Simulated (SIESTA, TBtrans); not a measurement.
## Green-function transport: 5 atomic layers of InAs(001), As-terminated, between W(100) leads (relaxed at zero bias, lead layers held)

Which level of theory is enough for the transmission of 5 atomic layers of InAs(001), As-terminated, between W(100) leads (relaxed at zero bias, lead layers held)? The current runs along the third cell vector; the first and last atoms are layers of the leads.

Method: PBE, numerical atomic orbitals (DZP), PseudoDojo norm-conserving files converted to PSML; other levels are named step by step, in the first sound run; inputs show where later runs differ, in SIESTA 5.4.2 and TBtrans 5.4.2.

Report form: the programs' logs are mostly left out.

**1. Set-up**

The cell holds 31 atoms: 26 W, 3 As and 2 In. Its edges and angles: a = 4.497 Å, b = 4.497 Å, c = 28.748 Å, α = 90.0°, β = 90.0°, γ = 90.0°. Regions: left electrode layer, 8 atoms (8 W); scattering region, 15 atoms (10 W, 3 As and 2 In); right electrode layer, 8 atoms (8 W). The structure's axis is c.

**2. Relaxing the channel**

Contact distances set the coupling to the leads, so they are relaxed before any transport step; the lead layers are held so that they stay copies of the electrode cell.

The input, RELAX.fdf:

```
SystemLabel RELAX
NumberOfAtoms 31
NumberOfSpecies 3
%block ChemicalSpeciesLabel
  1 74 W
  2 33 As
  3 49 In
%endblock ChemicalSpeciesLabel
LatticeConstant 1.0 Ang
%block LatticeVectors
  4.497199 0.000000 0.000000
  0.000000 4.497199 0.000000
  0.000000 0.000000 28.747923
%endblock LatticeVectors
AtomicCoordinatesFormat Ang
%block AtomicCoordinatesAndAtomicSpecies
  0.000000 0.000000 0.795000 1
  2.248600 2.248600 0.795000 1
  2.248600 0.000000 2.385000 1
  0.000000 2.248600 2.385000 1
  0.000000 0.000000 3.975000 1
  2.248600 2.248600 3.975000 1
  2.248600 0.000000 5.565000 1
  0.000000 2.248600 5.565000 1
  0.000000 0.000000 7.155000 1
  2.248600 2.248600 7.155000 1
  2.248600 0.000000 8.745000 1
  0.000000 2.248600 8.745000 1
  0.000000 0.000000 10.560461 2
  2.248600 0.000000 12.069711 3
  2.248600 2.248600 13.578961 2
  0.000000 2.248600 15.088211 3
  0.000000 0.000000 16.597461 2
  2.248600 0.000000 18.412923 1
  0.000000 2.248600 18.412923 1
  0.000000 0.000000 20.002923 1
  2.248600 2.248600 20.002923 1
  2.248600 0.000000 21.592923 1
  0.000000 2.248600 21.592923 1
  0.000000 0.000000 23.182923 1
  2.248600 2.248600 23.182923 1
  2.248600 0.000000 24.772923 1
  0.000000 2.248600 24.772923 1
  0.000000 0.000000 26.362923 1
  2.248600 2.248600 26.362923 1
  2.248600 0.000000 27.952923 1
  0.000000 2.248600 27.952923 1
%endblock AtomicCoordinatesAndAtomicSpecies
XC.Functional GGA
XC.Authors PBE
PAO.BasisSize DZP
PAO.EnergyShift 0.01 Ry
PAO.SplitNorm 0.15
Mesh.Cutoff 200 Ry
ElectronicTemperature 1200 K
Spin non-polarized
MaxSCFIterations 100
SCF.MustConverge false
SCF.DM.Tolerance 0.001
SCF.H.Tolerance 0.01 eV
SCF.Mixer.Method Pulay
SCF.Mixer.Weight 0.1
SCF.Mixer.History 8
WriteMullikenPop 1
%block kgrid.MonkhorstPack
  3 0 0 0.0
  0 3 0 0.0
  0 0 1 0.0
%endblock kgrid.MonkhorstPack
MD.TypeOfRun Broyden
MD.Steps 14
MD.MaxForceTol 0.1 eV/Ang
MD.MaxDispl 0.15 Ang
Geometry.Must.Converge false
WriteForces true
WriteMDXmol true
%block Geometry.Constraints
  atom [1 -- 8]
  atom [24 -- 31]
%endblock Geometry.Constraints
```

On the command line:

```bash
> OMP_NUM_THREADS=1 mpirun -n 4 siesta RELAX.fdf > relax.out
```

The job ended after 6.2 min (4 MPI ranks of Arm Neoverse V2, shared host; peak memory 1.1 GiB).

Step by step:

```
step  energy less that of the first step (eV)
   1                                   0.0000
   2                                  -0.2506
   3                                  -0.8934
   4                                  -1.2158
   5                                  -1.0058
   6                                  -1.3127
   7                                  -1.3074
   8                                  -1.3613
   9                                  -1.3629
```

The atoms that moved most (Å):

```
atom     dx     dy      dz  length
As13  0.000  0.000  -0.479   0.479
As17  0.000  0.000   0.475   0.475
 W18  0.000  0.000   0.077   0.077
 W12  0.000  0.000  -0.076   0.076
In16  0.000  0.000   0.071   0.071
In14  0.000  0.000  -0.070   0.070
 W10  0.000  0.000   0.053   0.053
 W21  0.000  0.000  -0.053   0.053
```

Final coordinates:

```xyz
31
Lattice="4.4972 0.0000 0.0000 0.0000 4.4972 0.0000 0.0000 0.0000 28.7479" Properties=species:S:1:pos:R:3 pbc="T T T"
W     0.0000    0.0000    0.7950
W     2.2486    2.2486    0.7950
W     2.2486    0.0000    2.3850
W     0.0000    2.2486    2.3850
W     0.0000    0.0000    3.9750
W     2.2486    2.2486    3.9750
W     2.2486    0.0000    5.5650
W     0.0000    2.2486    5.5650
W     0.0000    0.0000    7.1329
W     2.2486    2.2486    7.2083
W     2.2486    0.0000    8.7102
W     0.0000    2.2486    8.6685
As    0.0000    0.0000   10.0810
In    2.2486    0.0000   11.9995
As    2.2486    2.2486   13.5814
In    0.0000    2.2486   15.1594
As    0.0000    0.0000   17.0721
W     2.2486    0.0000   18.4903
W     0.0000    2.2486   18.4482
W     0.0000    0.0000   20.0280
W     2.2486    2.2486   19.9499
W     2.2486    0.0000   21.6048
W     0.0000    2.2486   21.6108
W     0.0000    0.0000   23.1829
W     2.2486    2.2486   23.1829
W     2.2486    0.0000   24.7729
W     0.0000    2.2486   24.7729
W     0.0000    0.0000   26.3629
W     2.2486    2.2486   26.3629
W     2.2486    0.0000   27.9529
W     0.0000    2.2486   27.9529
```

This step gave:

| Item | Value |
| --- | --- |
| free energy | -65909.2477 eV |
| Fermi energy | -3.148 eV |
| orbitals | 584 |
| largest force component on a free atom | 0.0587 eV/Å |
| geometry steps | 10 |

The path lists 9 of the run's 10 geometries; the energy of the last one is missing from the table. From the first geometry to the last the energy changes by -1.36 eV.

**3. One principal layer of the lead**

This step: PBE, numerical atomic orbitals (DZP), PseudoDojo norm-conserving files converted to PSML; periodic bulk run (SIESTA 5.4.2).

System of this step: principal layer of the lead. The cell holds 8 atoms: 8 W. Its edges and angles: a = 4.497 Å, b = 4.497 Å, c = 6.360 Å, α = 90.0°, β = 90.0°, γ = 90.0°. The structure's axis is c.

First the electrode alone: a periodic run of one principal layer, saved for the self-energies. Its Fermi level is the reference for all that follows.

The input, ELEC.fdf:

```
SystemLabel ELEC
NumberOfAtoms 8
NumberOfSpecies 3
%block ChemicalSpeciesLabel
  1 74 W
  2 33 As
  3 49 In
%endblock ChemicalSpeciesLabel
LatticeConstant 1.0 Ang
%block LatticeVectors
  4.497199 0.000000 0.000000
  0.000000 4.497199 0.000000
  0.000000 0.000000 6.360000
%endblock LatticeVectors
AtomicCoordinatesFormat Ang
%block AtomicCoordinatesAndAtomicSpecies
  0.000000 0.000000 0.795000 1
  2.248600 2.248600 0.795000 1
  2.248600 0.000000 2.385000 1
  0.000000 2.248600 2.385000 1
  0.000000 0.000000 3.975000 1
  2.248600 2.248600 3.975000 1
  2.248600 0.000000 5.565000 1
  0.000000 2.248600 5.565000 1
%endblock AtomicCoordinatesAndAtomicSpecies
XC.Functional GGA
XC.Authors PBE
PAO.BasisSize DZP
PAO.EnergyShift 0.01 Ry
PAO.SplitNorm 0.15
Mesh.Cutoff 300 Ry
ElectronicTemperature 300 K
Spin non-polarized
MaxSCFIterations 200
SCF.MustConverge true
SCF.DM.Tolerance 0.0001
SCF.H.Tolerance 0.001 eV
SCF.Mixer.Method Pulay
SCF.Mixer.Weight 0.05
SCF.Mixer.History 10
WriteMullikenPop 1
%block kgrid.MonkhorstPack
  6 0 0 0.0
  0 6 0 0.0
  0 0 16 0.0
%endblock kgrid.MonkhorstPack
Diag.ParallelOverK true
TS.HS.Save true
TS.DE.Save true
```

On the command line:

```bash
> OMP_NUM_THREADS=1 mpirun -n 4 siesta ELEC.fdf > periodic.lead.out
```

It took 20 s on 4 MPI ranks; peak memory 0.89 GiB.

This step gave:

| Property | Result |
| --- | --- |
| free energy | -16505.7002 eV |
| Fermi energy | -2.968 eV |
| orbitals | 152 |
| largest coupling past the next principal layer | 0 eV |

SIESTA lists orbital radii in bohr. The longest on the lead's atoms, 6.68 bohr, is 3.54 Å, so two such orbitals overlap up to 7.07 Å; the nearest atoms of layers two apart are 8.26 Å apart. The projectors of the pseudopotentials let the Hamiltonian reach a little farther than the overlap.

The open system couples each principal layer to its neighbours alone. The stored Hamiltonian has no element past the next layer.

**4. Self-consistent junction, 0 V, case PBE, DZP, periodic**

This step: PBE, numerical atomic orbitals (DZP), PseudoDojo norm-conserving files converted to PSML; periodic run of the junction (SIESTA 5.4.2).

System of this step: 5 atomic layers of InAs(001), As-terminated, between W(100) leads as built, then relaxed. The cell holds 31 atoms: 26 W, 3 As and 2 In. Its edges and angles: a = 4.497 Å, b = 4.497 Å, c = 28.748 Å, α = 90.0°, β = 90.0°, γ = 90.0°. Regions: left electrode layer, 8 atoms (8 W); scattering region, 15 atoms (10 W, 3 As and 2 In); right electrode layer, 8 atoms (8 W). The structure's axis is c.

The junction runs as a periodic cell, and its Hamiltonian is saved for the transmission.

The input, DEV.fdf:

```
SystemLabel DEV
NumberOfAtoms 31
NumberOfSpecies 3
%block ChemicalSpeciesLabel
  1 74 W
  2 33 As
  3 49 In
%endblock ChemicalSpeciesLabel
LatticeConstant 1.0 Ang
%block LatticeVectors
  4.497199 0.000000 0.000000
  0.000000 4.497199 0.000000
  0.000000 0.000000 28.747923
%endblock LatticeVectors
AtomicCoordinatesFormat Ang
%block AtomicCoordinatesAndAtomicSpecies
  0.000000 0.000000 0.795000 1
  2.248600 2.248600 0.795000 1
  2.248600 0.000000 2.385000 1
  0.000000 2.248600 2.385000 1
  0.000000 0.000000 3.975000 1
  2.248600 2.248600 3.975000 1
  2.248600 0.000000 5.565000 1
  0.000000 2.248600 5.565000 1
  0.000001 0.000000 7.132909 1
  2.248600 2.248600 7.208342 1
  2.248600 0.000000 8.710192 1
  0.000000 2.248600 8.668514 1
  0.000000 0.000000 10.081026 2
  2.248600 0.000000 11.999463 3
  2.248600 2.248600 13.581428 2
  0.000000 2.248600 15.159373 3
  -0.000000 0.000000 17.072095 2
  2.248600 0.000000 18.490265 1
  0.000000 2.248600 18.448247 1
  0.000000 0.000000 20.028039 1
  2.248600 2.248600 19.949919 1
  2.248600 0.000000 21.604835 1
  0.000000 2.248600 21.610776 1
  0.000000 0.000000 23.182923 1
  2.248600 2.248600 23.182923 1
  2.248600 0.000000 24.772923 1
  0.000000 2.248600 24.772923 1
  0.000000 0.000000 26.362923 1
  2.248600 2.248600 26.362923 1
  2.248600 0.000000 27.952923 1
  0.000000 2.248600 27.952923 1
%endblock AtomicCoordinatesAndAtomicSpecies
XC.Functional GGA
XC.Authors PBE
PAO.BasisSize DZP
PAO.EnergyShift 0.01 Ry
PAO.SplitNorm 0.15
Mesh.Cutoff 300 Ry
ElectronicTemperature 300 K
Spin non-polarized
MaxSCFIterations 200
SCF.MustConverge true
SCF.DM.Tolerance 0.0001
SCF.H.Tolerance 0.001 eV
SCF.Mixer.Method Pulay
SCF.Mixer.Weight 0.05
SCF.Mixer.History 10
WriteMullikenPop 1
%block kgrid.MonkhorstPack
  6 0 0 0.0
  0 6 0 0.0
  0 0 2 0.0
%endblock kgrid.MonkhorstPack
%block TS.Elecs
  Left
  Right
%endblock TS.Elecs
%block TS.Elec.Left
  HS ELEC.TSHS
  DM-init bulk
  chemical-potential Left
  semi-inf-direction -A3
  electrode-position 1
  bulk true
  Eta 0.0001 eV
  Out-of-core true
  tbt.Out-of-core false
%endblock TS.Elec.Left
%block TS.Elec.Right
  HS ELEC.TSHS
  DM-init bulk
  chemical-potential Right
  semi-inf-direction +A3
  electrode-position end -1
  bulk true
  Eta 0.0001 eV
  Out-of-core true
  tbt.Out-of-core false
%endblock TS.Elec.Right
%block TS.ChemPots
  Left
  Right
%endblock TS.ChemPots
%block TS.ChemPot.Left
  mu V/2
  contour.eq
    begin
      C-Left
      T-Left
    end
%endblock TS.ChemPot.Left
%block TS.Contour.C-Left
  part circle
  from -100.0 eV + V/2 to -10 kT + V/2
  points 40
  method g-legendre
%endblock TS.Contour.C-Left
%block TS.Contour.T-Left
  part tail
  from prev to inf
  points 10
  method g-fermi
%endblock TS.Contour.T-Left
%block TS.ChemPot.Right
  mu -V/2
  contour.eq
    begin
      C-Right
      T-Right
    end
%endblock TS.ChemPot.Right
%block TS.Contour.C-Right
  part circle
  from -100.0 eV - V/2 to -10 kT - V/2
  points 40
  method g-legendre
%endblock TS.Contour.C-Right
%block TS.Contour.T-Right
  part tail
  from prev to inf
  points 10
  method g-fermi
%endblock TS.Contour.T-Right
TS.Elecs.Neglect.Principal true
TS.Contours.Eq.Pole 2.5 eV
%block TS.Contours.nEq
  neq
%endblock TS.Contours.nEq
%block TS.Contour.nEq.neq
  part line
  from -|V|/2 - 5 kT to |V|/2 + 5 kT
  delta 0.02 eV
  method mid-rule
%endblock TS.Contour.nEq.neq
Diag.ParallelOverK true
SaveElectrostaticPotential true
DM.UseSaveDM true
SolutionMethod diagon
TS.HS.Save true
```

On the command line:

```bash
> OMP_NUM_THREADS=1 mpirun -n 4 siesta DEV.fdf > periodic.scf0.out
```

The job ended after 4 min (4 MPI ranks; peak memory 1.6 GiB).

This step gave:

```
free energy  : -65909.3801 eV
Fermi energy : -3.189 eV
orbitals     : 584
lead step    : 0.05567 eV
```

This run is periodic; the leads' self-energies come in only at the next step. Counted from each run's Fermi level, the end layer's on-site energies lie 0.056 eV from those of the bulk electrode, a step that scatters a little. The largest force on an atom between the electrode layers is 0.37 eV/Å.

**5. T(E) at 0 V, case PBE, DZP, periodic**

This step: PBE, numerical atomic orbitals (DZP), PseudoDojo norm-conserving files converted to PSML; Hamiltonian of the periodic cell between leads' self-energies (TBtrans 5.4.2).

With the Hamiltonian fixed, the transmission follows on an energy grid along the real axis; no further self-consistency is needed.

The input, TBT.fdf:

```
TS.Voltage 0 eV
TBT.HS DEV.TSHS
%block TBT.k
  12 0 0 0.0
  0 12 0 0.0
  0 0 1 0.0
%endblock TBT.k
%block TBT.Contour.line
  from -1.02 eV to 1.02 eV
  delta 0.04 eV
  method mid-rule
%endblock TBT.Contour.line
TBT.T.Bulk true
TBT.DOS.Gf true
TBT.T.Eig 0
TBT.Elecs.Eta 0.0001 eV
%include DEV.fdf
```

On the command line:

```bash
> OMP_NUM_THREADS=1 mpirun -n 4 tbtrans TBT.fdf > periodic.tbt0.out
```

Wall time 5.2 min (4 MPI ranks); peak memory 0.26 GiB.

Numbers from this step:

- transmission at the Fermi level: 0.1492
- open channels of the lead: 2.568
- conductance: 0.1544 G₀
- conductance per area: 5.91e13 S/m²

One spin. The transmission by energy, zero at the Fermi level:

```
energy (eV)  transmission
     -1.000         0.124
     -0.920         0.124
     -0.800         0.164
     -0.720         0.233
     -0.600         0.104
     -0.520        0.0917
     -0.480         0.231
     -0.440         0.104
     -0.320        0.0916
     -0.240         0.117
     -0.200         0.189
     -0.160         0.174
     -0.040         0.127
      0.000         0.149
      0.040         0.179
      0.160         0.212
      0.240         0.184
      0.320         0.229
      0.360         0.232
      0.440         0.196
      0.520         0.156
      0.600         0.213
      0.720         0.336
      0.800         0.430
      0.920         0.563
      1.000         0.603
```

At the mean Fermi level; k in fractions of b1, b2. Transmission by k, the first 40 of 74 rows:

```
      k1       k2    weight         t
 -0.4167        0   0.01389     0.473
 -0.3333        0   0.01389    0.4498
   -0.25        0   0.01389    0.6037
 -0.1667        0   0.01389   0.08673
-0.08333        0   0.01389   0.01046
       0        0  0.006944  0.007243
     0.5        0  0.006944   7.62e-7
 -0.4167  0.08333   0.01389    0.3386
 -0.3333  0.08333   0.01389    0.2441
   -0.25  0.08333   0.01389    0.2819
 -0.1667  0.08333   0.01389     0.133
-0.08333  0.08333   0.01389    0.0222
       0  0.08333   0.01389   0.01026
 0.08333  0.08333   0.01389    0.0222
  0.1667  0.08333   0.01389     0.133
    0.25  0.08333   0.01389    0.2819
  0.3333  0.08333   0.01389    0.2441
  0.4167  0.08333   0.01389    0.3386
     0.5  0.08333   0.01389   5.39e-7
 -0.4167   0.1667   0.01389  0.007802
 -0.3333   0.1667   0.01389  0.003323
   -0.25   0.1667   0.01389    0.2577
 -0.1667   0.1667   0.01389   5.00e-4
-0.08333   0.1667   0.01389    0.1371
       0   0.1667   0.01389   0.09305
 0.08333   0.1667   0.01389    0.1371
  0.1667   0.1667   0.01389   5.00e-4
    0.25   0.1667   0.01389    0.2577
  0.3333   0.1667   0.01389  0.003323
  0.4167   0.1667   0.01389  0.007802
     0.5   0.1667   0.01389   8.33e-9
 -0.4167     0.25   0.01389    0.1513
 -0.3333     0.25   0.01389  0.004568
   -0.25     0.25   0.01389   2.94e-4
 -0.1667     0.25   0.01389    0.2725
-0.08333     0.25   0.01389    0.3185
       0     0.25   0.01389    0.6397
 0.08333     0.25   0.01389    0.3185
  0.1667     0.25   0.01389    0.2725
    0.25     0.25   0.01389   2.94e-4
```

Mulliken DOS an atom, one spin over height of the atomic layer and energy from the Fermi level.

Ten even steps from '0' (0.08 states/eV) to '9' (4.98 states/eV), each cell a mean:
```
0000000019
0000000004
0000000002
0000000002
0000000003
0000000002
0000000001
0000000001
0000000001
0000000000
2655110302
0000000000
0000000001
0100000101
0000000000
0100000100
0200001911
0200000101
0100000101
0000000001
0000000001
0000000001
```
Columns: height of the atomic layer (Å) from 7.17 to 21.6 (not evenly spaced); rows upwards: energy from the Fermi level (eV) from -1 to 1.

One spin. Open channels of the lead against energy, zero at the Fermi level:

energy (eV), open channels of the lead and a bar from the least value:
```
   -1.000       2.68 #####
   -0.920       2.73 ######
   -0.880       2.65 #####
   -0.800       2.54 ####
   -0.720       2.49 ###
   -0.640       2.43 ##
   -0.600       2.43 ##
   -0.520       2.49 ###
   -0.440       2.35 #
   -0.360       2.24 
   -0.320       2.24 
   -0.240       2.29 #
   -0.160       2.37 ##
   -0.120       2.32 #
   -0.040       2.33 #
    0.000       2.57 ####
    0.040       2.60 ####
    0.120       2.68 #####
    0.160       2.85 #######
    0.240       2.93 ########
    0.320       3.21 ############
    0.360       3.23 ############
    0.440       3.60 #################
    0.520       3.62 #################
    0.600       3.73 ##################
    0.640       3.82 ###################
    0.720       4.22 ########################
    0.800       4.44 ###########################
    0.880       4.61 #############################
    0.920       4.64 #############################
    1.000       4.69 ##############################
```

One spin; device region. The density of states, device by energy, zero at the Fermi level; read off at these points:

```
energy (eV)  density of states, device (states/eV)
     -1.000                                   4.04
     -0.960                                   4.07
     -0.880                                   4.53
     -0.840                                   4.92
     -0.800                                   5.62
     -0.720                                   7.13
     -0.680                                   8.14
     -0.640                                   8.60
     -0.560                                   6.23
     -0.520                                   27.2
     -0.440                                   7.86
     -0.400                                    7.4
     -0.360                                   4.10
     -0.280                                   3.93
     -0.240                                   3.76
     -0.200                                   9.74
     -0.120                                   3.64
     -0.080                                   5.38
     -0.040                                   3.34
      0.000                                   4.02
      0.040                                   47.6
      0.080                                   4.28
      0.120                                   3.98
      0.200                                   4.58
      0.240                                   4.96
      0.280                                   5.15
      0.360                                   6.42
      0.400                                   6.17
      0.440                                   6.34
      0.520                                   5.88
      0.560                                   7.12
      0.640                                   7.59
      0.680                                   6.68
      0.720                                   5.89
      0.800                                   6.63
      0.840                                   7.24
      0.880                                   8.50
      0.960                                   14.7
      1.000                                   16.5
```

The conductance is 0.154 G0. The layers next to the electrodes carry up to 3.3 times the density of states of their neighbours, as a mean over the energy window, which a clean join to the bulk electrodes would not give, so these densities of states aren't the junction's own. In two junctions of this kind that were run again with their own Hamiltonian in the electrode layers, the excess vanished and the conductance moved by 4 and 5 % (one of them with a smaller broadening too); single k-points can move more. By hand: With G0 = 2e²/h = 77.48 µS, G = 0.154 × 77.48 µS = 12.0 µS, a resistance of 83.6 kΩ a cell. Per area that is a resistance of 0.0169 Ω µm², or 15.9 fΩ m² once the contact resistance of the lead's 2.506 channels (thermal mean) is taken off.

[end of part 1 of 2]

[Logs are printed without paths, hosts, clocks, repeated set-up lines and the standing remarks that a program may print on its own settings, such as how far it seeks lower states.]

[Hosts, paths, dates, database ids (printed as entryN), source tags and the programs' standing remarks are cut or masked in the printed files.]
